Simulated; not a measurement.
**Simulated STM of Au(331)**

What would an STM show on Au(331) at several biases?

Calculated with an electronic-structure code; plane-wave DFT, PBE, built-in PAW, in the first sound run; inputs show where later runs differ.

## (1) The starting structure

The cell holds 10 atoms: 10 Au. Its edges and angles: a = 2.885 Å, b = 6.451 Å, c = 25.424 Å, α = 90.0°, β = 90.0°, γ = 102.9°. Vacuum lies along c.

## (2) Relaxing the slab

The structure is relaxed first, because levels and dipoles at a surface follow the positions of the outer atoms.

input.yaml

```yaml
crystal:
  lattice:
    - [2.88499567, 0.0, 0.0]
    - [-1.44249783, 6.28770228, 0.0]
    - [0.0, 0.0, 25.4241457477]
  atoms:
    - { symbol: Au, position: [0.05263158, 0.10526316, 0.3343278506] }
    - { symbol: Au, position: [0.73684211, 0.47368421, 0.3711438838] }
    - { symbol: Au, position: [0.42105263, 0.84210526, 0.407959917] }
    - { symbol: Au, position: [0.10526316, 0.21052632, 0.4447759502] }
    - { symbol: Au, position: [0.78947368, 0.57894737, 0.4815919834] }
    - { symbol: Au, position: [0.47368421, 0.94736842, 0.5184080166] }
    - { symbol: Au, position: [0.15789474, 0.31578947, 0.5552240498] }
    - { symbol: Au, position: [0.84210526, 0.68421053, 0.592040083] }
    - { symbol: Au, position: [0.52631579, 0.05263158, 0.6288561162] }
    - { symbol: Au, position: [0.21052632, 0.42105263, 0.6656721494] }
kpoints:
  mp_grid: { grid: [10, 5, 1] }
hamiltonian:
  xc: pbe
scf:
  occupations: { method: fermi_dirac, width: 0.1 }
  convergence: { dr2_threshold: 1.0e-08 }
efield:
  axis: 3
  dipole_correction: true
  ramp_position: 0.97
  ramp_width: 0.06
relax:
  f_tol: 0.015
  max_steps: 90
  constraints: [{ sites: [0, 1, 2] }]
output:
  write_potential: true
  write_density: true
  volumetric_format: npy
```

Command:

```
$ dft run input.yaml --threads 4 --pin off --max-ram 6144MiB --backend cpu --events-out ev --progress --plain --runs-dir out
```

Numbers of over 12 decimals in the logs are rounded to 6 here.

The program printed:

```text
Warning: crystal.symmetry: narrowed to the stabiliser of the k-point mesh — unitary ops 2 → 1; excluded 1 operation that carries a point of the 10×5×1 mesh (shift [0, 0, 0]) off the mesh (the run samples exactly the mesh kpoints.mp_grid names, as under crystal.symmetry.detect: false, and its converged state has the mesh's symmetry, not the crystal's; ε∞, the Born charges and the force constants of a linear response (`dielectric:` by the response, `phonons.method: dfpt`) are averaged over those of the crystal's operations that the state keeps within a tolerance, where `mesh_tensors`, `unaveraged_element` or `gamma_mean_max_change_ev_ang2` stands beside them; [rest of the remark cut]
Engine: dft, aarch64-unknown-linux-gnu
Pseudopotentials: kind: paw
Pseudopotential: Au, paw, valence charge 19, recommended cutoff 420 eV (normal), Au.paw
Functional definition: PBE
  parameter kappa = 0.804
  parameter beta = 0.066725
  exchange = pbe_x(kappa = kappa, mu = beta*pi^2/3)
  correlation = pbe_c(beta = beta)
Crystal: 10 atoms, lattice volume = 461.194 Å³
Basis set: ecut = 420 eV, 9005 PW (Γ), exchange–correlation on 40×90×360 points (8 copies of the dense FFT grid, shifted against one another)
Bands: 114, of which v1, the nominal top of the filled ones, is band 95 counted from 1 (94 counted from 0)
Symmetry: 1 space group operations
k-points: 26 of 50 (time reversal used)
Non-local potential: Au, projectors of the file, l = 0: 3, l = 1: 2, l = 2: 2, l = 3: 1
PAW form: soft (Blöchl's): semilocal exchange-correlation on the pseudo side does not see the compensation charge
PAW one-centre angular grid: Au, 590 points (default); XC on 64 Gauss nodes
Initial density: superposition of atomic densities (neutral atoms: chi_scale 0, normalization atom), corrected by the library's trained network
Initial wavefunctions: pseudopotential atomic-orbital guess
Functional: x = pbe(κ = 0.804, μ = 0.219515), c = pbe(β = 0.066725)
SCF iter   1: F=—  HF=-131491.184952 eV  |F-HF|=—  |Δ(HF+E_count)|=         —  Δρ=2.63e-3  dr2=4.94e-1  ethr=1.77e-3  p=-0.000 e·Å  D=-2.74e-15 V/Å  ΔV_dip=0.00 eV  dr2_dipole=8.13e-8  V_vac-E_F(+/−)=4.58/4.58 eV  ⟨swp⟩=7.1  Hψ=12152  notcnv=0  defer=134
efield: sawtooth ramp at fractional position 0.9700 (set: `efield.ramp_position`, or a place that a band, a saddle search or an elastic batch's reference lends), width 0.0600; the density the first Hamiltonian is built on has a dipole p = -0.000 e·Å; the dipole correction subtracts the counter field D = -2.74e-15 V/Å, which shifts the + side's vacuum level by +0.00 eV against the − side's; the planar-averaged density in the ramp window peaks in size at 4.7e-6 e/Å³
preconditioner: auto → LDOS  [metal: Δε(μ)=0.049 eV  Ē_g=8.720 eV  σ=0.100 eV  W_gap=0.12  n_scr=94 (ndim 8)  ℏωp=18.1 eV  f_vac=0.579  D(μ)=3.81/eV (n_scr^D=18)  β→1.0]
SCF iter   2: F=—  HF=-131491.185466 eV  |F-HF|=—  |Δ(HF+E_count)|=   5.13e-4  Δρ=2.37e-3  dr2=7.85e-2  ethr=2.60e-4  p=0.000 e·Å  D=7.41e-6 V/Å  ΔV_dip=-0.00 eV  dr2_dipole=8.50e-8  V_vac-E_F(+/−)=5.11/5.11 eV  ⟨swp⟩=2.2  Hψ=4699  notcnv=0  defer=202
SCF iter   3: F=—  HF=-131491.173017 eV  |F-HF|=—  |Δ(HF+E_count)|=   1.24e-2  Δρ=4.61e-4  dr2=2.18e-3  ethr=4.13e-5  p=-0.000 e·Å  D=-1.74e-5 V/Å  ΔV_dip=0.00 eV  dr2_dipole=7.32e-8  V_vac-E_F(+/−)=5.00/5.00 eV  ⟨swp⟩=2.0  Hψ=4282  notcnv=0  defer=202
SCF iter   4: F=—  HF=-131491.172964 eV  |F-HF|=—  |Δ(HF+E_count)|=   5.32e-5  Δρ=1.83e-4  dr2=5.40e-4  ethr=1.15e-6  p=0.000 e·Å  D=7.45e-6 V/Å  ΔV_dip=-0.00 eV  dr2_dipole=7.27e-10  V_vac-E_F(+/−)=5.02/5.02 eV  ⟨swp⟩=3.2  Hψ=6012  notcnv=0  defer=202
SCF iter   5: F=—  HF=-131491.172896 eV  |F-HF|=—  |Δ(HF+E_count)|=   6.80e-5  Δρ=5.24e-5  dr2=2.00e-5  ethr=2.84e-7  p=-0.000 e·Å  D=-3.03e-6 V/Å  ΔV_dip=0.00 eV  dr2_dipole=1.76e-9  V_vac-E_F(+/−)=5.03/5.03 eV  ⟨swp⟩=2.0  Hψ=4192  notcnv=0  defer=202
SCF iter   6: F=—  HF=-131491.172923 eV  |F-HF|=—  |Δ(HF+E_count)|=   2.74e-5  Δρ=1.75e-5  dr2=1.74e-6  ethr=1.05e-8  p=-0.000 e·Å  D=-2.55e-7 V/Å  ΔV_dip=0.00 eV  dr2_dipole=8.20e-12  V_vac-E_F(+/−)=5.03/5.03 eV  ⟨swp⟩=2.5  Hψ=4625  notcnv=0  defer=202
SCF iter   7: F=—  HF=-131491.172613 eV  |F-HF|=—  |Δ(HF+E_count)|=   3.11e-4  Δρ=5.16e-6  dr2=1.18e-7  ethr=9.18e-10  p=-0.000 e·Å  D=-4.22e-8 V/Å  ΔV_dip=0.00 eV  dr2_dipole=1.40e-12  V_vac-E_F(+/−)=5.03/5.03 eV  ⟨swp⟩=2.0  Hψ=4370  notcnv=0  defer=199
SCF iter   8: F=—  HF=-131491.172613 eV  |F-HF|=—  |Δ(HF+E_count)|=   4.10e-7  Δρ=1.55e-6  dr2=1.58e-8  ethr=5.26e-12  p=-0.000 e·Å  D=-1.57e-7 V/Å  ΔV_dip=0.00 eV  dr2_dipole=2.48e-14  V_vac-E_F(+/−)=5.03/5.03 eV  ⟨swp⟩=11.0  Hψ=21689  notcnv=0
SCF iter   9: F=-131491.172613 eV  HF=-131491.172613 eV  |F-HF|=2.16e-8  |Δ(HF+E_count)|=   2.20e-8  Δρ=4.81e-7  dr2=8.89e-10  ethr=5.26e-12  p=-0.000 e·Å  D=-1.86e-8 V/Å  ΔV_dip=0.00 eV  dr2_dipole=1.66e-13  V_vac-E_F(+/−)=5.03/5.03 eV  ⟨swp⟩=9.4  Hψ=19615  notcnv=0
SCF 1 converged in 9 iterations: F = -131491.172613 eV  dr2 = 8.89e-10
  greatest PAW one-centre occupation: 1.000 electrons in one spin orbital (limit 2), on the Au atom at site 7 (counted from 0), in its partial waves of l = 0
relax step   1: F+E_penalty+E_count = -131491.17261327 eV  Δ(F+E_penalty+E_count) = +0.000e0 eV  max|allowed force component| = 6.827e-1 eV/Å  Δτ_max = 0.0000 Å  (9 SCF iters, accepted)
Initial density: handed on by an earlier stage of this run
Initial wavefunctions: those handed on with the density
iter 1 solved again at ethr=5.47e-5 eV; its pass at ethr=3.10e-3 eV (dr2=1.04e-1 eV) is discarded
SCF iter   1: F=—  HF=-131491.344981 eV  |F-HF|=—  |Δ(HF+E_count)|=         —  Δρ=4.63e-3  dr2=9.40e-2  ethr=5.47e-5  p=-0.000 e·Å  D=-5.99e-7 V/Å  ΔV_dip=0.00 eV  dr2_dipole=3.87e-3  V_vac-E_F(+/−)=5.04/5.04 eV  ⟨swp⟩=2.0  Hψ=11722  notcnv=0  defer=201
efield: sawtooth ramp at fractional position 0.9700 (set: `efield.ramp_position`, or a place that a band, a saddle search or an elastic batch's reference lends), width 0.0600; the density the first Hamiltonian is built on has a dipole p = -0.000 e·Å; the dipole correction subtracts the counter field D = -5.99e-7 V/Å, which shifts the + side's vacuum level by +0.00 eV against the − side's; the planar-averaged density in the ramp window peaks in size at 4.0e-6 e/Å³
preconditioner: auto → LDOS  [metal: Δε(μ)=0.011 eV  Ē_g=8.778 eV  σ=0.100 eV  W_gap=0.03  n_scr=94 (ndim 8)  ℏωp=18.1 eV  f_vac=0.576  D(μ)=3.77/eV (n_scr^D=18)  β→1.0]
[...]
SCF iter   7: F=—  HF=-131491.391839 eV  |F-HF|=—  |Δ(HF+E_count)|=   2.97e-4  Δρ=6.31e-6  dr2=2.66e-7  ethr=4.64e-9  p=0.000 e·Å  D=9.06e-6 V/Å  ΔV_dip=-0.00 eV  dr2_dipole=4.57e-8  V_vac-E_F(+/−)=5.03/5.03 eV  ⟨swp⟩=2.0  Hψ=4400  notcnv=0  defer=203
SCF iter   8: F=—  HF=-131491.391840 eV  |F-HF|=—  |Δ(HF+E_count)|=   2.66e-7  Δρ=2.21e-6  dr2=2.66e-8  ethr=1.40e-10  p=0.000 e·Å  D=9.48e-6 V/Å  ΔV_dip=-0.00 eV  dr2_dipole=7.76e-11  V_vac-E_F(+/−)=5.03/5.03 eV  ⟨swp⟩=2.0  Hψ=5070  notcnv=0  defer=203
SCF iter   9: F=-131491.391840 eV  HF=-131491.391840 eV  |F-HF|=1.02e-8  |Δ(HF+E_count)|=   3.15e-8  Δρ=6.59e-7  dr2=1.59e-9  ethr=5.26e-12  p=0.000 e·Å  D=1.26e-5 V/Å  ΔV_dip=-0.00 eV  dr2_dipole=5.63e-11  V_vac-E_F(+/−)=5.03/5.03 eV  ⟨swp⟩=10.0  Hψ=20154  notcnv=0
SCF 3 converged in 9 iterations: F = -131491.391840 eV  dr2 = 1.59e-9
  greatest PAW one-centre occupation: 1.000 electrons in one spin orbital (limit 2), on the Au atom at site 2 (counted from 0), in its partial waves of l = 0
relax step   3: F+E_penalty+E_count = -131491.39183957 eV  Δ(F+E_penalty+E_count) = -7.020e-2 eV  max|allowed force component| = 9.726e-2 eV/Å  Δτ_max = 0.1943 Å  (9 SCF iters, accepted)
[...]
relax step   4: F+E_penalty+E_count = -131491.39847787 eV  Δ(F+E_penalty+E_count) = -6.638e-3 eV  max|allowed force component| = 1.395e-2 eV/Å  Δτ_max = 0.0724 Å  (8 SCF iters, accepted)
[...]
relax step   5: F+E_penalty+E_count = -131491.39893050 eV  Δ(F+E_penalty+E_count) = -4.526e-4 eV  max|allowed force component| = 5.500e-3 eV/Å  Δτ_max = 0.0246 Å  (7 SCF iters, accepted)
SCF iter   1: F=—  HF=-131491.399684 eV  |F-HF|=—  |Δ(HF+E_count)|=         —  Δρ=5.37e-4  dr2=9.95e-4  ethr=6.22e-6  p=0.001 e·Å  D=2.09e-4 V/Å  ΔV_dip=-0.01 eV  dr2_dipole=2.83e-6  V_vac-E_F(+/−)=5.04/5.04 eV  ⟨swp⟩=3.1  Hψ=5912  notcnv=0  defer=205
efield: sawtooth ramp at fractional position 0.9700 (set: `efield.ramp_position`, or a place that a band, a saddle search or an elastic batch's reference lends), width 0.0600; the density the first Hamiltonian is built on has a dipole p = 0.001 e·Å; the dipole correction subtracts the counter field D = 2.09e-4 V/Å, which shifts the + side's vacuum level by -0.01 eV against the − side's; the planar-averaged density in the ramp window peaks in size at 6.2e-6 e/Å³
preconditioner: auto → LDOS  [metal: Δε(μ)=0.044 eV  Ē_g=8.644 eV  σ=0.100 eV  W_gap=0.11  n_scr=94 (ndim 8)  ℏωp=18.1 eV  f_vac=0.567  D(μ)=3.68/eV (n_scr^D=18)  β→1.0]
SCF iter   2: F=—  HF=-131491.399490 eV  |F-HF|=—  |Δ(HF+E_count)|=   1.94e-4  Δρ=2.71e-4  dr2=4.24e-4  ethr=5.24e-7  p=0.001 e·Å  D=2.79e-4 V/Å  ΔV_dip=-0.01 eV  dr2_dipole=4.92e-6  V_vac-E_F(+/−)=5.03/5.04 eV  ⟨swp⟩=2.9  Hψ=6256  notcnv=0  defer=205
SCF iter   3: F=—  HF=-131491.399333 eV  |F-HF|=—  |Δ(HF+E_count)|=   1.57e-4  Δρ=4.84e-5  dr2=1.46e-5  ethr=2.23e-7  p=0.001 e·Å  D=2.07e-4 V/Å  ΔV_dip=-0.01 eV  dr2_dipole=1.08e-6  V_vac-E_F(+/−)=5.04/5.04 eV  ⟨swp⟩=2.2  Hψ=4748  notcnv=0  defer=205
SCF iter   4: F=—  HF=-131491.399027 eV  |F-HF|=—  |Δ(HF+E_count)|=   3.06e-4  Δρ=1.40e-5  dr2=1.72e-6  ethr=7.70e-9  p=0.001 e·Å  D=2.09e-4 V/Å  ΔV_dip=-0.01 eV  dr2_dipole=1.05e-7  V_vac-E_F(+/−)=5.03/5.04 eV  ⟨swp⟩=2.8  Hψ=5310  notcnv=0  defer=205
SCF iter   5: F=—  HF=-131491.399027 eV  |F-HF|=—  |Δ(HF+E_count)|=   2.46e-7  Δρ=3.40e-6  dr2=1.15e-7  ethr=9.04e-10  p=0.001 e·Å  D=2.00e-4 V/Å  ΔV_dip=-0.01 eV  dr2_dipole=2.09e-8  V_vac-E_F(+/−)=5.04/5.04 eV  ⟨swp⟩=2.3  Hψ=4392  notcnv=0  defer=205
SCF iter   6: F=—  HF=-131491.399027 eV  |F-HF|=—  |Δ(HF+E_count)|=   3.22e-8  Δρ=1.32e-6  dr2=1.89e-8  ethr=6.06e-11  p=0.001 e·Å  D=2.00e-4 V/Å  ΔV_dip=-0.01 eV  dr2_dipole=3.81e-9  V_vac-E_F(+/−)=5.04/5.04 eV  ⟨swp⟩=2.5  Hψ=4925  notcnv=0  defer=205
SCF iter   7: F=-131491.399027 eV  HF=-131491.399027 eV  |F-HF|=4.05e-9  |Δ(HF+E_count)|=   6.40e-9  Δρ=3.72e-7  dr2=7.30e-10  ethr=5.26e-12  p=0.001 e·Å  D=1.99e-4 V/Å  ΔV_dip=-0.01 eV  dr2_dipole=1.07e-10  V_vac-E_F(+/−)=5.04/5.04 eV  ⟨swp⟩=9.5  Hψ=19358  notcnv=0
SCF 6 converged in 7 iterations: F = -131491.399027 eV  dr2 = 7.30e-10
relax step   6: F+E_penalty+E_count = -131491.39902685 eV  Δ(F+E_penalty+E_count) = -9.635e-5 eV  max|allowed force component| = 2.726e-3 eV/Å  Δτ_max = 0.0149 Å  (7 SCF iters, accepted)
NSCF: frozen V_eff on 26 k-points
the band table was solved once a step of the walk had ended and its energy, with any forces and stress, was formed, with the checks that follow a solve (16404 applications of the Hamiltonian). They found nothing against the state; the energy, forces and stress were not computed again (output.eigenvalues in the input reference)
SCF converged after 7 iterations
Free energy (F): -131491.399027 eV
Harris-Foulkes:  -131491.399027 eV  (|F-HF|=4.05e-9)
Internal energy: -131491.281398 eV  (E = F + TS)
E sigma→0 (E₀):  -131491.340213 eV
Entropy (-TS):   -0.117628 eV (-11.763 meV/atom)
Fermi energy:    4.389264 eV
Dipole field:    D = 0.000190 V/Å  (p = 0.000483 e·Å, saw-weighted, corrected)
Work function:   Φ+ = 5.0352 eV   Φ− = 5.0400 eV
Levels:          The Fermi level and band energies are counted from a zero that moves with the ramp; work functions are not
--- Per-component energies (eV) ---
  E_band       = -5079.083505
  E_kinetic    = 6040.787903
  E_local      = -305247.985752  (includes V_loc(G=0)·N_el)
  E_nonlocal   = 744.241314
  E_hartree    = 149872.713525
  E_xc         = -2273.125110
  E_vxc        = -2742.364295  (∫ρ·V_xc dr)
  E_paw        = -97068.889933  (= ΣΔE_a)
  E_vpaw       = -3619.196720  (= ΣTr[D̂ρ^β])
  E_aug_tail   = 0.014407  (compensation charges beyond the density's cutoff)
  E_efield     = 0.000000  (sawtooth field / dipole correction)
  E_vefield    = -0.006646  (∫n·V_field dr)
  E_ewald      = 116440.962248
  E_smearing   = -0.117628  (= −TS)
  E_closure    = -0.000000  (closes the sum)
  Σ components = -131491.399027   (vs F -131491.399027, Δ=0.00e0)
--- Forces (eV/Å), atoms counted from 1 ---
  atom   1  Au     0.00260701     0.20427958     0.31279982
  atom   2  Au     0.00022745    -0.07779698    -0.05259041
  atom   3  Au    -0.00253812    -0.12907904    -0.25533766
  atom   4  Au    -0.00011234     0.00024974    -0.00160721
  atom   5  Au    -0.00000395    -0.00004435     0.00108595
  atom   6  Au    -0.00010902     0.00056491    -0.00097468
  atom   7  Au     0.00001616    -0.00163002    -0.00015339
  atom   8  Au    -0.00000022     0.00139637     0.00028005
  atom   9  Au    -0.00003259     0.00034193    -0.00272578
  atom  10  Au    -0.00005547     0.00172984    -0.00077520
  max |Σ_I F_I| component: 1.20e-5 eV/Å
--- Band table (eV; the first three rows and the last of 26) ---
  k-point 0: bands = [... 91 lower, 2.6093, 2.7373, 2.7502, 2.8053, 2.9488, 3.4312, 4.0550, 4.5822, ... 15 higher]
  k-point 1: bands = [... 91 lower, 2.5304, 2.5744, 2.7409, 2.8337, 3.2000, 3.7248, 4.2330, 5.0451, ... 15 higher]
  k-point 2: bands = [... 91 lower, 2.4535, 2.5488, 2.7404, 2.7806, 2.8957, 3.6532, 4.4309, 5.0974, ... 15 higher]
  k-point 25: bands = [... 91 lower, 4.5650, 4.7293, 4.9804, 5.2604, 5.7327, 6.1673, 6.4962, 7.3001, ... 15 higher]
--- Relaxed structure (6 steps of the walk, 6 accepted, 0 SCFs on fresh bases) ---
  F+E_penalty+E_count = -131491.39902685 eV   max|allowed force component| = 2.726e-3 eV/Å
  atoms:
    - { symbol: Au, position: [0.05263158, 0.10526316, 0.3343278506] }
    - { symbol: Au, position: [0.736842, 0.47368421, 0.3711438838] }
    - { symbol: Au, position: [0.421053, 0.84210526, 0.407959917] }
    - { symbol: Au, position: [0.104621, 0.210133, 0.450981] }
    - { symbol: Au, position: [0.795389, 0.593398, 0.486436] }
    - { symbol: Au, position: [0.476762, 0.957618, 0.528792] }
    - { symbol: Au, position: [0.167388, 0.340400, 0.562820] }
    - { symbol: Au, position: [0.852169, 0.711359, 0.608962] }
    - { symbol: Au, position: [0.530141, 0.067973, 0.645404] }
    - { symbol: Au, position: [0.210529, 0.429408, 0.675743] }
```

The job ended after 4.1 min (4 threads of Arm Neoverse V1, shared host; peak memory 1.8 GiB; 16 min of CPU time).

Step by step:

| step | energy less that of the first step (eV) | largest force component (eV/Å) |
| --- | --- | --- |
| 1 | 0.0000 | 0.6827 |
| 2 | -0.1490 | 0.1968 |
| 3 | -0.2192 | 0.0973 |
| 4 | -0.2259 | 0.0140 |
| 5 | -0.2263 | 0.0055 |
| 6 | -0.2264 | 0.0027 |

The atoms that moved most (Å):

| atom | dx | dy | dz | length |
| --- | --- | --- | --- | --- |
| Au8 | -0.010 | 0.171 | 0.430 | 0.463 |
| Au9 | -0.011 | 0.096 | 0.421 | 0.432 |
| Au6 | -0.006 | 0.064 | 0.264 | 0.272 |
| Au10 | -0.012 | 0.053 | 0.256 | 0.262 |
| Au7 | -0.008 | 0.155 | 0.193 | 0.248 |
| Au4 | -0.001 | -0.002 | 0.158 | 0.158 |
| Au5 | -0.004 | 0.091 | 0.123 | 0.153 |

This step gave:

```yaml
energy_at_zero_smearing: -131491.3402 eV
work_function_upper_face: 5.035 eV
dipole_along_the_normal: 4.83e-4 e·Å
```

The relaxation took 6 steps and lowered the energy by 0.23 eV; the largest force on the free atoms ends at 0.0027 eV/Å.

The work function of the upper face is 5.04 eV.

(Continued in part 2 of 3.)

[Logs are printed without paths, hosts, clocks, repeated set-up lines and the standing remarks that a program may print on its own settings, such as how far it seeks lower states.]

[Hosts, paths, dates, database ids (printed as entryN), source tags and the programs' standing remarks are cut or masked in the printed files.]
